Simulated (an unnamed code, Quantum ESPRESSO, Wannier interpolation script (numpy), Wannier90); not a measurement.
# free-standing square Os monolayer, spacing 2.603 A: intrinsic spin Hall effect, part 2 of 2

Aim: the intrinsic spin Hall conductivity of free-standing square Os monolayer, spacing 2.603 A and its change with filling.

Quantum ESPRESSO and Wannier90; PBE, plane waves, spinors with spin–orbit coupling; Wannier interpolation.

So far. Step 2 (Self-consistent run): The largest moment falls to 0.067 μB, under the 0.15 μB that was set as the limit, so the next steps treat the state as non-magnetic and average over time reversal.

## Step 7: Check of the interpolation

Level of this step: PBE plane-wave DFT on spinors with spin-orbit coupling, PseudoDojo norm-conserving fully relativistic potentials; Wannier interpolation (Wannier90).

Before any sum the model is held against the path.

w.win reads:

```
(the same file with)
geninterp = true
```

Launch:

```
$ OMP_NUM_THREADS=1 postw90.x w > geninterp.out
```

Output:

```text
[excerpt: banners, tables of k-points and intermediate centres left out]
                                    SYSTEM
                                    ------
                              Lattice Vectors (Ang)
                    a_1     2.603000   0.000000   0.000000
                    a_2     0.000000   2.603000   0.000000
                    a_3     0.000000   0.000000  14.000000
                   Unit Cell Volume:      94.85853  (Ang^3)
                        Reciprocal-Space Vectors (Ang^-1)
                    b_1     2.413825   0.000000   0.000000
                    b_2     0.000000   2.413825   0.000000
                    b_3     0.000000   0.000000   0.448799
 *----------------------------------------------------------------------------*
 |   Site       Fractional Coordinate          Cartesian Coordinate (Ang)     |
 +----------------------------------------------------------------------------+
 | os   1   0.00000   0.00000   0.50000   |    0.00000   0.00000   7.00000    |
 *----------------------------------------------------------------------------*
 *-------------------------------- POSTW90 -----------------------------------*
 |  Number of Wannier Functions               :                18             |
 |  Number of electrons per state             :                 1             |
 |  Scissor shift applied to conduction bands :             0.000             |
 |  Number of valence bands                   :       not defined             |
 |  Fermi energy (eV)                         :             0.000             |
 |  Output verbosity (1=low, 5=high)          :                 1             |
 |  Timing Level (1=low, 5=high)              :                 1             |
 |  Optimisation (0=memory, 3=speed)          :                 3             |
[... cut ...]
 *----------------------------------------------------------------------------*
 *----------------------------------------------------------------------------*
 *------------------------Generic Band Interpolation--------------------------*
 |  Compute Properties at given k-points      :                 T             |
 |  Calculate band gradients                  :                 F             |
 |  Write data into a single file             :                 T             |
 *----------------------------------------------------------------------------*
 *---------------------------------- K-MESH ----------------------------------*
 +----------------------------------------------------------------------------+
 |                    Distance to Nearest-Neighbour Shells                    |
 |                    ------------------------------------                    |
 |          Shell             Distance (Ang^-1)          Multiplicity         |
 |          -----             -----------------          ------------         |
 +----------------------------------------------------------------------------+
 | The b-vectors are chosen automatically                                     |
 | The following shells are used:                       1,  2                 |
 +----------------------------------------------------------------------------+
 |                        Shell   # Nearest-Neighbours                        |
 |                        -----   --------------------                        |
 |                          1               2                                 |
 |                          2               4                                 |
 +----------------------------------------------------------------------------+
 | Completeness relation is fully satisfied [Eq. (B1), PRB 56, 12847 (1997)]  |
 +----------------------------------------------------------------------------+
 |                  b_k Vectors (Ang^-1) and Weights (Ang^2)                  |
 |                  ----------------------------------------                  |
 |            No.         b_k(x)      b_k(y)      b_k(z)        w_b           |
 |            ---        --------------------------------     --------        |
 +----------------------------------------------------------------------------+
 |                           b_k Directions (Ang^-1)                          |
 |                           -----------------------                          |
 |            No.           x           y           z                         |
 |            ---        --------------------------------                     |
 +----------------------------------------------------------------------------+
 Reading restart information from file w.chk :
 written on   at 20:10:08 ... done
 *---------------------------------------------------------------------------*
 |                      Generic Band Interpolation routines                  |
 *---------------------------------------------------------------------------*
 |                                All done.                                  |
 *---------------------------------------------------------------------------*
 All done: postw90 exiting
```

Hardware: 1 MPI rank of Intel Xeon at 2.70GHz, shared host.

Wannier model against the run's bands. The electronic bands at the labelled points (eV, zero at the Fermi level; # counts the bands kept):

```tsv
point	#5	#6	#7	#8	#9	#10	#11	#12
Γ	-2.04	-1.92	0.92	0.96	1.15	1.20	1.27	1.31
halfway	-1.97	-1.94	-1.17	-1.06	0.81	0.83	1.50	1.53
X	-0.48	-0.35	-0.35	-0.31	1.65	1.69	1.84	1.85
halfway	-1.41	-1.38	-0.66	-0.62	0.16	0.31	5.19	5.21
M	-1.99	-1.94	0.57	0.74	4.65	4.68	6.47	6.49
halfway	-1.85	-1.82	-0.86	-0.84	-0.39	-0.33	-0.08	-0.04
Γ	-2.04	-1.92	0.92	0.96	1.15	1.20	1.27	1.31
```

The same for DFT:

```tsv
point	#5	#6	#7	#8	#9	#10	#11	#12
Γ	-2.04	-1.92	0.92	0.96	1.15	1.20	1.27	1.31
X	-0.47	-0.37	-0.34	-0.31	1.44	1.45	1.66	1.70
M	-1.98	-1.93	0.58	0.75	4.65	4.68	6.18	6.20
Γ	-2.04	-1.92	0.92	0.96	1.15	1.20	1.27	1.31
```

This step gave:

| Quantity | Value |
| --- | --- |
| miss along the path near the Fermi energy, r.m.s. | 0.0422 eV |
| miss along the path near the Fermi energy, largest | 0.2476 eV |

## Step 8: Interpolation on dense meshes

Now the model is summed over the zone. Several meshes show the convergence; the finer ones use the symmetry of the state to skip equivalent points.

A script takes Wannier90's subspace and gauge as they are, with no iterations of its own, and reads the exact spin matrices. Pairs of states closer than 0.02 eV are damped in the spin and orbital sums (the key broadening serves the optics alone). Meshes are rounded to multiples of the Wannier mesh, and the results are averaged over the point group, which imposes its zeros and equalities. The key l_leaves_out drops the listed p shells from the orbital operator. The cell holds 14.0 Å along the normal, vacuum included. Logs give S/cm of that cell; tables and results give the sheet's conductance, and components with a current or field along the normal have no meaning. The axis is that of the majority spin, which the programs print as a positive magnetization.

berry.in reads:

```
seed = w
model = wannier90
reduce_mesh = true
fermi_energy = -1.05840
temperature = 300
threads = 2
electrons = 8
meshes = 65 65 1  135 135 1  200 200 1
outer_window = -8.03 28.21
frozen_window = -8.03 1.94
l_leaves_out = 2  # p shells of the metals
broadening = 0.05
```

Launch:

```
$ python berry.py berry.in
```

Output:

```text
Wannier interpolation of Berry-phase quantities

 bands 81, functions 18, k-points 25 (5 5 1), neighbours 6
 states in the outer window: 62 to 80; frozen: 10 to 14
 subspace: Omega_I = 18.2736 A^2 [...]; least singular value of the projections 9.50e-02; [...]; share on the trial orbitals 0.9880
 total spread 29.2837 A^2
   n      centre (A)                     spread (A^2)
   1    0.0000    0.0000    7.0000     2.0517
   2    0.0000    0.0000    7.0000     2.0540
   3    0.0000    0.0000    7.0000     2.4448
   4    0.0000    0.0000    7.0000     2.4524
   5    0.0000    0.0000    7.0000     2.5812
   6    0.0000    0.0000    7.0000     2.5835
[...]
sums are averaged over 32 operations of the point group (16 with time reversal)
 Fermi level of the model for 8 electrons at 300 K: -1.0117 eV (+47 meV from the typed one)
 model ready after 2 s

 anomalous Hall conductivity at the Fermi level (S/cm)
   mesh            T = 0: yz          zx          xy    |  T: yz          zx          xy       seconds   points summed
   65   65    1          0.0         0.0         0.0  |         0.0         0.0         0.0       2.3      4225
  135  135    1          0.0         0.0         0.0  |         0.0         0.0         0.0       1.4      2625
  200  200    1          0.0         0.0         0.0  |         0.0         0.0         0.0       2.6      5775
 mesh 65 65 1: spin Hall z:xy x:yz y:zx     285.8       7.6      27.8; orbital    1127.3    -310.9    -682.3; Nernst   0.000   0.000   0.000
 mesh 135 135 1: spin Hall z:xy x:yz y:zx     287.2       7.8      27.9; orbital    1126.7    -310.9    -684.8; Nernst   0.000   0.000   0.000
 mesh 200 200 1: spin Hall z:xy x:yz y:zx     288.4       7.7      27.7; orbital    1126.5    -310.9    -683.8; Nernst   0.000   0.000   0.000
 largest part removed by the averaging on the shifted mesh 65 65 1 (noise of model and mesh): ahc 36, shc 1, ohc 8

 at the Fermi level, T = 300 K: states below 8.000, density of states 1.746 /eV a cell
[...]
plasma energies xx yy zz (eV):    4.043    4.043    0.000
[...]
spin Hall conductivity ((hbar/e) S/cm); rows current, columns field
   x         0.0        0.0        0.0
             0.0        0.0        7.7
             0.0      -27.7        0.0
   y         0.0        0.0       -7.7
             0.0        0.0        0.0
            27.7        0.0        0.0
   z         0.0      288.4        0.0
          -288.4        0.0        0.0
             0.0        0.0        0.0
 orbital (atom-centred) Hall conductivity ((hbar/e) S/cm); rows current, columns field
   x         0.0        0.0        0.0
             0.0        0.0     -310.9
             0.0      683.8        0.0
   y         0.0        0.0      310.9
             0.0        0.0        0.0
          -683.8        0.0        0.0
   z         0.0     1126.5        0.0
         -1126.5        0.0        0.0
             0.0        0.0        0.0
[...]
done after 8 s
```

It took 8.6 s on 2 threads; peak memory 0.13 GiB; 15 s of CPU time.

Counting electrons on the dense mesh moves the Fermi energy by +47 meV from the typed one; the mesh and smearing of the self-consistent run and the miss of the model all enter. All sums of the script use the moved value.

The model follows the run's bands within 1.5 eV of the Fermi energy to 42 meV r.m.s. and 248 meV at worst, inside the 50 and 400 meV that were set as limits.

On the meshes from coarse to fine the spin Hall component z:xy at 300 K reads 1.033, 1.038 and 1.042 (hbar/e) e²/h. The last step changes it by under 1 %, so at the Fermi energy the sum has settled for this model.

T = 300 K, mesh [200, 200, 1]. Table of spin Hall conductivity, z:xy by shift of the Fermi energy, zero at the neutral filling:

shift of the Fermi energy (eV), spin Hall conductivity, z:xy ((hbar/e) e²/h) and a bar:
```
    -1.50       0.10 
    -1.35       0.36 ######
    -1.20       0.75 ###############
    -1.05       0.75 ###############
    -0.95       0.70 ##############
    -0.80       0.80 ################
    -0.65       0.84 #################
    -0.50       1.15 ########################
    -0.35       1.26 ###########################
    -0.20       1.40 ##############################
    -0.05       1.10 #######################
     0.00       1.04 ######################
     0.05       0.92 ###################
     0.20       0.42 #######
     0.35       0.35 ######
     0.50       0.42 #######
     0.65       0.56 ##########
     0.80       0.83 #################
     0.95       1.15 ########################
     1.05       1.18 #########################
     1.20       1.33 ############################
     1.35       1.09 #######################
     1.50       1.23 ##########################
```

## Step 9: A check by hand

The log gives 288.4 (ħ/e) × S/cm for a cell 14.00 Å high. A sheet's conductance is that value times the height: 288.4 S/cm × 14.00×10⁻⁸ cm = 4.038×10⁻⁵ S. One quantum is e²/h = 3.874×10⁻⁵ S, so the sheet carries 1.042 (ħ/e) × e²/h, whatever the vacuum. The Fermi energy cuts bands here, so a value near a whole number is no sign of quantisation.

## Step 10: Summary of results

| Item | Value |
| --- | --- |
| state | non-magnetic |
| spin Hall conductivity z:xy (spin:current,field) at 300 K | 1.042 (hbar/e) e²/h |
| Wannier functions | 18, miss along the path 42 meV r.m.s. near the Fermi energy |

In words: The spin Hall conductivity z:xy is 1.04 (hbar/e) e²/h. Within ±1.0 eV this spin Hall component is largest in size, about 1.4, with the Fermi energy shifted by -0.20 eV; away from zero shift the mesh wasn't checked. Only the intrinsic part is computed; wherever there are carriers, scattering adds side-jump and skew parts of either sign. The typed moments were lost or fell under 0.15 μB, so the values are those of a state taken as non-magnetic. The atoms were not relaxed.

[Logs and program files are shortened in this print: banners, set-up blocks, solver, clock and traceback lines can be left out without a mark of their own.]

[Logs are printed without paths, hosts, clocks, repeated set-up lines and the standing remarks that a program may print on its own settings, such as how far it seeks lower states.]

[Hosts, paths, dates, database ids (printed as entryN), source tags and the programs' standing remarks are cut or masked in the printed files.]

[Where a cell is said to come from a database of computed structures, the database is the Materials Project.]

[Lattice constants of own cells that a recipe calls measured were typed without a cited source.]

[This study's Quantum ESPRESSO runs used version 7.5.]
